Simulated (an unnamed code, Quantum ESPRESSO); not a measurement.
# Gap against biaxial strain in a hypothetical honeycomb ZnS monolayer

## What is wanted

A group planning to tune an absorption edge by strain, or to read strain from an optical shift, needs the change of gap per cent of strain. Here this slope is called the gauge factor of the gap; it is not the gauge factor of a resistor. The material is a single honeycomb layer of ZnS, built flat on a structure type, relaxed, and kept flat at every strain. It isn't known to exist free-standing.

The least direct gap is taken from density-functional calculations at four equally spaced biaxial strains. A fifth run, at 3 %, is withheld from the fits and tests how far each law can be extrapolated.

## Three laws for the gap

To first order in the strain ε, each band edge moves in proportion to its deformation potential. The gap then follows the difference D of the two:

E_g = E₀ + Dε

With u and w the strain and gap less their means, least squares minimises Σ(w − Du)². Setting the derivative with respect to D to zero gives

D = S_xy/S_xx, with S_xy = Σuw and S_xx = Σu²

and the line passes through the means.

A rival with two parameters assumes that the gap, like a hopping integral or a bonding–antibonding splitting, falls as a power of the bond length, and that the bond length scales with the lattice constant. With ε as a fraction,

E_g = E₀(1 + ε)^(−p) ≈ E₀[1 − pε + p(p + 1)ε²/2]

For positive p this must curve upwards. A parabola leaves the curvature free. At equal steps its second difference is constant, so the next gap is the last gap plus the last step plus that constant.

| quantity | symbol | value | unit | origin |
| --- | --- | --- | --- | --- |
| strain of the withheld run | ε^* | 3 | % | setting of the series |
| gap at −3 % (first fitted row) | E_a | 2.873 | eV | computed [1] |
| gap at 1.5 % (last fitted row) | E_b | 2.377 | eV | computed [1] |

[1] Computed: Quantum ESPRESSO 7.5, plane-wave DFT, PBE, GBRV ultrasoft pseudopotentials.

## The straight line

Fitted rows; u = ε less its mean, w = E_g less its mean; the sums of the last two columns are S_xx and S_xy (computed: Quantum ESPRESSO 7.5, plane-wave DFT, PBE, GBRV ultrasoft pseudopotentials):

| row | ε (%) | E_g (eV) | u | w | u² | u·w |
| --- | --- | --- | --- | --- | --- | --- |
| 1 | −3.0 | 2.873 | −2.25 | 0.2463 | 5.062 | −0.5542 |
| 2 | −1.5 | 2.712 | −0.75 | 0.0853 | 0.562 | −0.0640 |
| 3 | 0.0 | 2.545 | 0.75 | −0.0817 | 0.562 | −0.0613 |
| 4 | 1.5 | 2.377 | 2.25 | −0.2497 | 5.062 | −0.5618 |
| sum | −3.0 | 10.507 |  |  | 11.248 | −1.2413 |
| mean | −0.75 | 2.6267 |  |  |  |  |

The slope is

D = (−1.2413)/11.248 = −0.110 eV per %

which is −110 meV per %, or D₁ = 100 × (−0.110) = −11.0 eV per unit strain. The gap at zero strain on the line is

E₀ = 2.6267 − (−0.110) × (−0.75) = 2.5442 eV

Residuals of the line, E_g less (intercept + slope × ε) (arithmetic):

| ε | E_g | line | residual |
| --- | --- | --- | --- |
| −3.0 | 2.873 | 2.8742 | −0.0012 |
| −1.5 | 2.712 | 2.7092 | 0.0028 |
| 0.0 | 2.545 | 2.5442 | 0.0008 |
| 1.5 | 2.377 | 2.3792 | −0.0022 |

Both end rows lie below the line and both middle rows above it, so the gap curves downwards. The root of the sum of squared residuals over n − 2 = 2 is s = 0.0027 eV. At the withheld strain the line gives

E*_lin = 2.5442 + (−0.110) × 3.000 = 2.214 eV

with a standard error of prediction

σ_pred = s√[1 + 1/n + (ε* − ε̄)²/S_xx]

σ_pred = 0.0027 × √(1 + 1/4 + 3.750²/11.248) = 0.0043 eV

The calculations are deterministic, so this error is a yardstick for misfit and numerical noise, not a probability. Rounding the slope to 0.001 eV per % can by itself move the prediction by about 2 meV.

## The two rivals

The power law is drawn through the first and last fitted rows:

p = −ln(2.377/2.873)/ln(1.015/0.97) = 4.18

E*_pow = 2.377 × (1.03/1.015)^(−4.18) = 2.236 eV

The exponent is about twice the rough inverse-square law for hopping between s and p states. It is therefore a fitted number, not a measured property of the bonds.

For the parabola, the mean second difference is

δ̄² = [(2.377 − 2.545) − (2.712 − 2.873)]/2 = −0.0035 eV

and the next row is

E*_par = 2.377 + (2.377 − 2.545) − 0.0035 = 2.205 eV

where the final half of a meV is dropped.

## Which gap the slope describes

Band edges from the vacuum level in the fitted rows, and both gaps (computed: Quantum ESPRESSO 7.5, plane-wave DFT, PBE, GBRV ultrasoft pseudopotentials):

| ε (%) | valence top (eV) | conduction bottom (eV) | fundamental gap (eV) | least direct gap (eV) |
| --- | --- | --- | --- | --- |
| −3 | −5.837 | −2.964 | 2.873 | 2.873 |
| −1.5 | −5.954 | −3.243 | 2.712 | 2.712 |
| 0 | −6.059 | −3.513 | 2.545 | 2.545 |
| 1.5 | −6.143 | −3.774 | 2.369 | 2.377 |

From −3 % to 0, the conduction edge falls by about 0.55 eV and the valence edge by about 0.22 eV. Tension lowers both, and the gap narrows because the conduction edge falls faster.

At 1.5 % the fundamental gap is 8 meV below the direct gap, so another valley has taken over one edge. It is the valence edge. The conduction bottom keeps falling in nearly even steps, and in the full calculation at 3 % it still does so, while the valence top has stopped falling. At 1.5 % the valence state of the direct gap therefore lies 8 meV below the new valence top.

The fundamental gap thus has a kink between 0 and 1.5 %, and the fitted slope belongs to the direct gap only. Spin–orbit coupling, left out here, and extrema missed between mesh points could each shift energies by an amount comparable with 8 meV, so the strain of the crossover is not fixed closely.

## Test at the withheld strain

| quantity | this estimate | held against | unit | estimate less reference |
| --- | --- | --- | --- | --- |
| least direct gap on the mesh at 3 %, parabola | 2.205 | 2.209 (a) | eV | −0.0040 |
| least direct gap on the mesh at 3 %, straight line | 2.214 | 2.209 (a) | eV | +0.0050 |
| least direct gap on the mesh there, power law | 2.236 | 2.209 (a) | eV | +0.027 |
| gauge factor, against the same four strains at another level | −110 | −112 (b) | meV per % | +2.0 (+1.8 %) |

(a) Full calculation of the withheld strain, by Quantum ESPRESSO 7.5, plane-wave DFT, PBE, GBRV ultrasoft pseudopotentials.

(b) Full calculation: Quantum ESPRESSO 7.5, plane-wave DFT, PBEsol, GBRV ultrasoft pseudopotentials.

The references are fuller calculations, not measurements. The line is high by little more than one standard error, with the sign expected from the downward curvature it omits. The parabola is low by a similar amount, and these misses do not establish that either is better.

The computed step from 1.5 to 3 % is 2.209 − 2.377 = −0.168 eV, the same as the step before it. The curvature seen under compression has faded, and the parabola misses because it carries that curvature on.

The power law fails because its curvature has the wrong sign. Its expansion gives a second difference E₀p(p + 1)h², about +0.01 eV for a step h = 0.015. One step beyond four equally spaced rows, a parabola departs from the chord through the first and fourth by twice its second difference. That is about 0.02 eV, most of the miss of 0.027 eV.

## The answer and its doubt

For the direct gap of a layer that stays flat, the gauge factor is −110 meV per % of biaxial strain. Within the series the steps vary by about 4 %, so one slope is enough for small tuning ranges of such a layer. The PBEsol value, computed on the same cells, shows that at fixed geometry the slope depends little on the choice between these two functionals, but both are semilocal and share much of their error. For the flat layer, a doubt of about 10 % in the slope is a reasonable working allowance, though a conjectured one; it does not cover buckling. The gap itself is less secure: semilocal functionals understate it, possibly by an eV or more in a sheet.

The atomic heights were held while the lattice was scaled. While the layer stays flat, symmetry leaves no internal coordinate to relax and holding the heights costs nothing. Whether it stays flat was not tested. The unstrained cell was relaxed with another program, the unnamed code (plane-wave DFT, PBE, its own PAW potentials), from a flat start. By symmetry no force then drives the atoms out of the plane. The zero dipole and the equal vacuum levels on the two sides therefore show only that the layer was flat, not that flatness is stable. That run also warned of a loose self-consistency threshold for the stress, which leaves the zero of strain slightly uncertain but hardly touches a nearly constant slope.

Compression favours buckling, and two of the four fitted rows are compressed. If the layer buckles there, those rows do not describe it, and the fitted slope is wrong on that side by an amount not estimated here. For a flat layer under tension the slope can be taken without them: (2.377 − 2.545)/1.5 = −0.112 eV per %, close to the fitted value.

The first further calculation should relax the heights, at zero strain and under compression, from a slightly buckled start. A hybrid-functional or quasiparticle gap at three strains, on the layers so relaxed, would be the most useful next step. Closely spaced strains between 0 and 1.5 %, with spin–orbit coupling and a finer mesh, would locate the crossover. A measurement would first need a sheet that can be made and held at known strain.

## Use in a design or an experiment

To lower the direct gap by 50 meV, a designer would plan for roughly 0.5 % of biaxial tension. An error of 10 % in the slope changes that strain by about 0.05 %, which is tolerable if the mount can be adjusted. In a strain gauge the same error passes directly into the reading: 1 % of tension would be uncertain by about 0.1 %. A gauge that must do better, or that is to read compression, needs its own calibration, including any change of exciton binding with strain.

The slope can serve for shifts under tension from the measured edge of a flat layer. Under compression it should not be relied on until buckling has been tested. The computed gap should not be used to choose a lamp or detector wavelength. For a light emitter, the crossover matters as much as the slope, because an indirect fundamental gap weakens emission.

Wall times in the study that this comes from, which may hold more runs than are used here (ZnS, k-mesh 12×12×1), on shared hosts:

| program | run | level | atoms | cutoff | hardware | wall time |
| --- | --- | --- | --- | --- | --- | --- |
| unnamed code | cell relaxation | PBE | 2 | 420 eV | 2 threads of Arm Neoverse V2 | 6.5 s |
